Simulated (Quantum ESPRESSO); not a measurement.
# Ag3TeBr (invented, antiperovskite type): band edges, effective masses and transport, part 4 of 7

How do electrons and holes move in Ag3TeBr (invented, antiperovskite type)? Find the band edges, their curvature and the transport coefficients against doping.

Quantum ESPRESSO 7.5; DFT PBE, scalar-relativistic, plane waves, SSSP efficiency pseudopotentials.

So far, gap on the ground-state mesh (eV): step 3 (relaxation) 1.27. The relaxed cell has a = 5.370 Å (conventional setting).

## (5) Bands over the whole zone

A mesh of 10×10×10 points at fixed density shows where the extrema lie and feeds the interpolation.

File nscf.in:

```
&CONTROL
  verbosity = 'high'
  calculation = 'nscf'
  prefix      = 'x'
  outdir      = './tmp'
  pseudo_dir  = './pseudo'
/
&SYSTEM
  nbnd = 46
  ibrav       = 0
  nat         = 5
  ntyp        = 3
  ecutwfc     = 45.0
  ecutrho     = 360.0
  occupations = 'smearing'
  smearing    = 'mv'
  degauss     = 0.02
/
&ELECTRONS
  diago_full_acc = .true.
  diago_thr_init = 1.0d-9
  conv_thr         = 1.0d-12
  mixing_beta      = 0.7
  electron_maxstep = 100
/
ATOMIC_SPECIES
 Br     79.9040  Br.upf
 Te    127.6000  Te.upf
 Ag    107.8682  Ag.upf
CELL_PARAMETERS angstrom
     5.369742686    0.000000000    0.000000000
     0.000000000    5.369742686    0.000000000
     0.000000000    0.000000000    5.369742686
ATOMIC_POSITIONS crystal
 Br     0.000000000   0.000000000   0.000000000
 Te     0.500000000   0.500000000   0.500000000
 Ag     0.500000000   0.500000000   0.000000000
 Ag     0.500000000   0.000000000   0.500000000
 Ag     0.000000000   0.500000000   0.500000000
K_POINTS automatic
 10 10 10 0 0 0
```

The run is started by

```console
OMP_NUM_THREADS=1 mpirun -n 4 pw.x -nk 4 -in nscf.in > nscf.out
```

The program printed:

```text
[banner, memory and clock lines left out]
Program PWSCF v.7.5

     Atomic positions and unit cell read from directory:
     ./tmp/x.save/

     Message from routine setup:
     using ibrav=0 with symmetry is DISCOURAGED, use correct ibrav instead

     G-vector sticks info

     bravais-lattice index     =            0
     lattice parameter (alat)  =      10.1473  a.u.
     unit-cell volume          =    1044.8574 (a.u.)^3
     number of atoms/cell      =            5
     number of atomic types    =            3
     number of electrons       =        70.00
     number of Kohn-Sham states=           46
     kinetic-energy cutoff     =      45.0000  Ry
     charge density cutoff     =     360.0000  Ry
     Exchange-correlation= PBE
                           (   1   4   3   4   0   0   0)

     celldm(1)=  10.147343  celldm(2)=   0.000000  celldm(3)=   0.000000
     celldm(4)=   0.000000  celldm(5)=   0.000000  celldm(6)=   0.000000

     crystal axes: (cart. coord. in units of alat)
               a(1) = (   1.000000   0.000000   0.000000 )
               a(2) = (   0.000000   1.000000   0.000000 )
               a(3) = (   0.000000   0.000000   1.000000 )

     reciprocal axes: (cart. coord. in units 2 pi/alat)
               b(1) = (  1.000000  0.000000  0.000000 )
               b(2) = (  0.000000  1.000000  0.000000 )
               b(3) = (  0.000000  0.000000  1.000000 )

     PseudoPot. # 1 for Br read from file:
     ./pseudo/Br.upf
     Pseudo is Ultrasoft + core correction, Zval =  7.0
     Using radial grid of  879 points,  6 beta functions with:
                l(1) =   0
                l(2) =   0
                l(3) =   1
                l(4) =   1
                l(5) =   2
                l(6) =   2
     Q(r) pseudized with  8 coefficients,  rinner =    1.100   1.100   1.100
                                                       1.100   1.100

     PseudoPot. # 2 for Te read from file:
     ./pseudo/Te.upf
     Pseudo is Ultrasoft + core correction, Zval =  6.0
     Using radial grid of  891 points,  5 beta functions with:
                l(1) =   0
                l(2) =   0
                l(3) =   1
                l(4) =   1
                l(5) =   2
     Q(r) pseudized with  6 coefficients,  rinner =    1.800   1.800   1.800
                                                       1.800   1.800

     PseudoPot. # 3 for Ag read from file:
     ./pseudo/Ag.upf
     Pseudo is Norm-conserving, Zval = 19.0
     Using radial grid of 1398 points,  6 beta functions with:
                l(1) =   0
                l(2) =   0
                l(3) =   1
                l(4) =   1
                l(5) =   2
                l(6) =   2

     atomic species   valence    mass     pseudopotential
     Br                7.00    79.90400     Br( 1.00)
     Te                6.00   127.60000     Te( 1.00)
     Ag               19.00   107.86820     Ag( 1.00)

     48 Sym. Ops., with inversion, found

   Cartesian axes

     site n.     atom                  positions (alat units)
         1        Br     tau(   1) = (   0.0000000   0.0000000   0.0000000  )
         2        Te     tau(   2) = (   0.5000000   0.5000000   0.5000000  )
         3        Ag     tau(   3) = (   0.5000000   0.5000000   0.0000000  )
         4        Ag     tau(   4) = (   0.5000000   0.0000000   0.5000000  )
         5        Ag     tau(   5) = (   0.0000000   0.5000000   0.5000000  )

   Crystallographic axes

     site n.     atom                  positions (cryst. coord.)
         1        Br     tau(   1) = (  0.0000000  0.0000000  0.0000000  )
         2        Te     tau(   2) = (  0.5000000  0.5000000  0.5000000  )
         3        Ag     tau(   3) = (  0.5000000  0.5000000  0.0000000  )
         4        Ag     tau(   4) = (  0.5000000  0.0000000  0.5000000  )
         5        Ag     tau(   5) = (  0.0000000  0.5000000  0.5000000  )

     number of k points=    56  Marzari-Vanderbilt smearing, width (Ry)=  0.0200
                       cart. coord. in units 2pi/alat
        k(    1) = (   0.0000000   0.0000000   0.0000000), wk =   0.0020000
        k(    2) = (   0.0000000   0.0000000   0.1000000), wk =   0.0120000
        k(    3) = (   0.0000000   0.0000000   0.2000000), wk =   0.0120000
        k(    4) = (   0.0000000   0.0000000   0.3000000), wk =   0.0120000
        k(    5) = (   0.0000000   0.0000000   0.4000000), wk =   0.0120000
        k(    6) = (   0.0000000   0.0000000  -0.5000000), wk =   0.0060000
        [...]

                       cryst. coord.
        k(    1) = (   0.0000000   0.0000000   0.0000000), wk =   0.0020000
        k(    2) = (   0.0000000   0.0000000   0.1000000), wk =   0.0120000
        k(    3) = (   0.0000000   0.0000000   0.2000000), wk =   0.0120000
        k(    4) = (   0.0000000   0.0000000   0.3000000), wk =   0.0120000
        k(    5) = (   0.0000000   0.0000000   0.4000000), wk =   0.0120000
        k(    6) = (   0.0000000   0.0000000  -0.5000000), wk =   0.0060000
        [...]

     Dense  grid:   120473 G-vectors     FFT dimensions: (  64,  64,  64)

     Smooth grid:    42691 G-vectors     FFT dimensions: (  45,  45,  45)

     Dynamical RAM for                 wfc:       3.74 MB

     Dynamical RAM for     wfc (w. buffer):       3.74 MB

     Dynamical RAM for           str. fact:       5.51 MB

     Dynamical RAM for           local pot:       0.00 MB

     Dynamical RAM for          nlocal pot:       6.91 MB

     Dynamical RAM for                qrad:       4.57 MB

     Dynamical RAM for          rho,v,vnew:      11.51 MB

     Dynamical RAM for           G-vectors:       7.22 MB

     Dynamical RAM for          h,s,v(r/c):       0.39 MB

     Dynamical RAM for          <psi|beta>:       0.06 MB

     Dynamical RAM for                 psi:       7.48 MB

     Dynamical RAM for                hpsi:       7.48 MB

     Dynamical RAM for                spsi:       7.48 MB

     Dynamical RAM for      wfcinit/wfcrot:       7.53 MB

     Dynamical RAM for           addusdens:      87.32 MB

     The potential is recalculated from file :
     ./tmp/x.save/charge-density

     Starting wfcs are   38 randomized atomic wfcs +    8 random wfcs

     Band Structure Calculation
     Davidson diagonalization with overlap

     Computing kpt #:     1  of    14 on this pool

     Computing kpt #:     2  of    14 on this pool

     Computing kpt #:     3  of    14 on this pool

     Computing kpt #:     4  of    14 on this pool

     Computing kpt #:     5  of    14 on this pool

     Computing kpt #:     6  of    14 on this pool

     Computing kpt #:     7  of    14 on this pool

     Computing kpt #:     8  of    14 on this pool

     Computing kpt #:     9  of    14 on this pool

     Computing kpt #:    10  of    14 on this pool

     Computing kpt #:    11  of    14 on this pool

     Computing kpt #:    12  of    14 on this pool

     Computing kpt #:    13  of    14 on this pool

     Computing kpt #:    14  of    14 on this pool

     ethr =  1.00E-09,  avg # of iterations = 37.6

     End of band structure calculation

          k = 0.0000 0.0000 0.0000 (  5377 PWs)   bands (ev):

   -84.9933 -84.9931 -84.9931 -48.5997 -48.5997 -48.5997 -48.3876 -48.3876
   -48.3876 -48.3873 -48.3873 -48.3873  -6.8614  -5.7162   2.1837   2.1837
     2.1837   2.3609   2.3609   2.7421   2.7421   2.9619   2.9619   2.9619
     2.9759   2.9759   2.9759   3.0637   3.1716   3.3322   3.3322   3.3322
     5.1555   5.1555   5.1555   7.0518   7.7268   7.7268  13.2709  13.2709
    13.2709  13.2851  13.2851  13.2851  14.5205  14.5205

          k = 0.0000 0.0000 0.1000 (  5337 PWs)   bands (ev):

   -84.9933 -84.9931 -84.9931 -48.5997 -48.5997 -48.5997 -48.3876 -48.3876
   -48.3876 -48.3874 -48.3874 -48.3873  -6.8590  -5.6986   2.1255   2.1754
     2.1754   2.1858   2.3613   2.7408   2.7528   2.8438   2.8438   2.9621
     2.9680   2.9695   2.9695   2.9740   3.1641   3.4890   3.4890   3.5247
     5.0841   5.1618   5.1618   7.2641   7.7467   7.9083  12.8989  12.9242
    12.9242  13.1370  13.1828  13.1828  14.5528  14.9884

          k = 0.0000 0.0000 0.2000 (  5318 PWs)   bands (ev):

   -84.9933 -84.9931 -84.9931 -48.5997 -48.5997 -48.5996 -48.3876 -48.3876
   -48.3876 -48.3874 -48.3874 -48.3873  -6.8530  -5.6511   1.6406   2.1499
     2.1499   2.1915   2.3626   2.6798   2.6798   2.7297   2.7828   2.9102
     2.9551   2.9551   2.9621   2.9685   3.1421   3.7326   3.7598   3.7598
     4.9481   5.1738   5.1738   7.6274   7.8019   8.5586  12.2642  12.3966
    12.3966  12.7999  12.9342  12.9342  14.6494  15.5137

          k = 0.0000 0.0000 0.3000 (  5302 PWs)   bands (ev):

   -84.9933 -84.9932 -84.9931 -48.5997 -48.5997 -48.5995 -48.3876 -48.3876
   -48.3876 -48.3874 -48.3874 -48.3873  -6.8456  -5.5895   1.1731   2.1117
     2.1117   2.1983   2.3640   2.5645   2.5645   2.7008   2.8265   2.8951
     2.9378   2.9378   2.9616   2.9622   3.1085   3.8521   4.0274   4.0274
     4.8299   5.1770   5.1770   7.8780   7.9337   9.5839  11.7083  11.9711
    11.9711  12.4768  12.6498  12.6498  14.8067  15.8299

     [... levels at further points cut ...]
          k =-0.5000-0.5000-0.5000 (  5400 PWs)   bands (ev):

   -84.9932 -84.9932 -84.9932 -48.6029 -48.5977 -48.5977 -48.3886 -48.3886
   -48.3886 -48.3863 -48.3863 -48.3863  -6.8218  -5.0153   0.4493   0.4493
     0.4493   2.5596   2.5596   2.5596   2.6046   2.6046   2.6046   2.7887
     3.0484   3.0484   3.0756   3.0756   3.0756   4.5369   4.5369   4.5369
     4.9066   4.9066   4.9066   9.7586   9.7586   9.7586  12.2187  12.2187
    12.2187  13.2538  13.2538  13.4345  14.7404  16.9102

     the Fermi energy is     6.7096 ev
     (compare with:     6.6716 eV, computed in scf)

     XML data file, pseudopotentials, collected wavefunctions
```

Run time: 44 s. Hardware: 4 MPI ranks of Intel Xeon Platinum 8488C (Sapphire Rapids), shared host; peak memory 0.16 GiB.

This step gave:

| Item | Value |
| --- | --- |
| gap on the band mesh | 1.271 eV |

[end of part 4 of 7]

[Launcher and loader lines and one remark on files are left out of these logs.]

[Logs are printed without paths, hosts, clocks, repeated set-up lines and the standing remarks that a program may print on its own settings, such as how far it seeks lower states.]

[Hosts, paths, dates, database ids (printed as entryN), source tags and the programs' standing remarks are cut or masked in the printed files.]
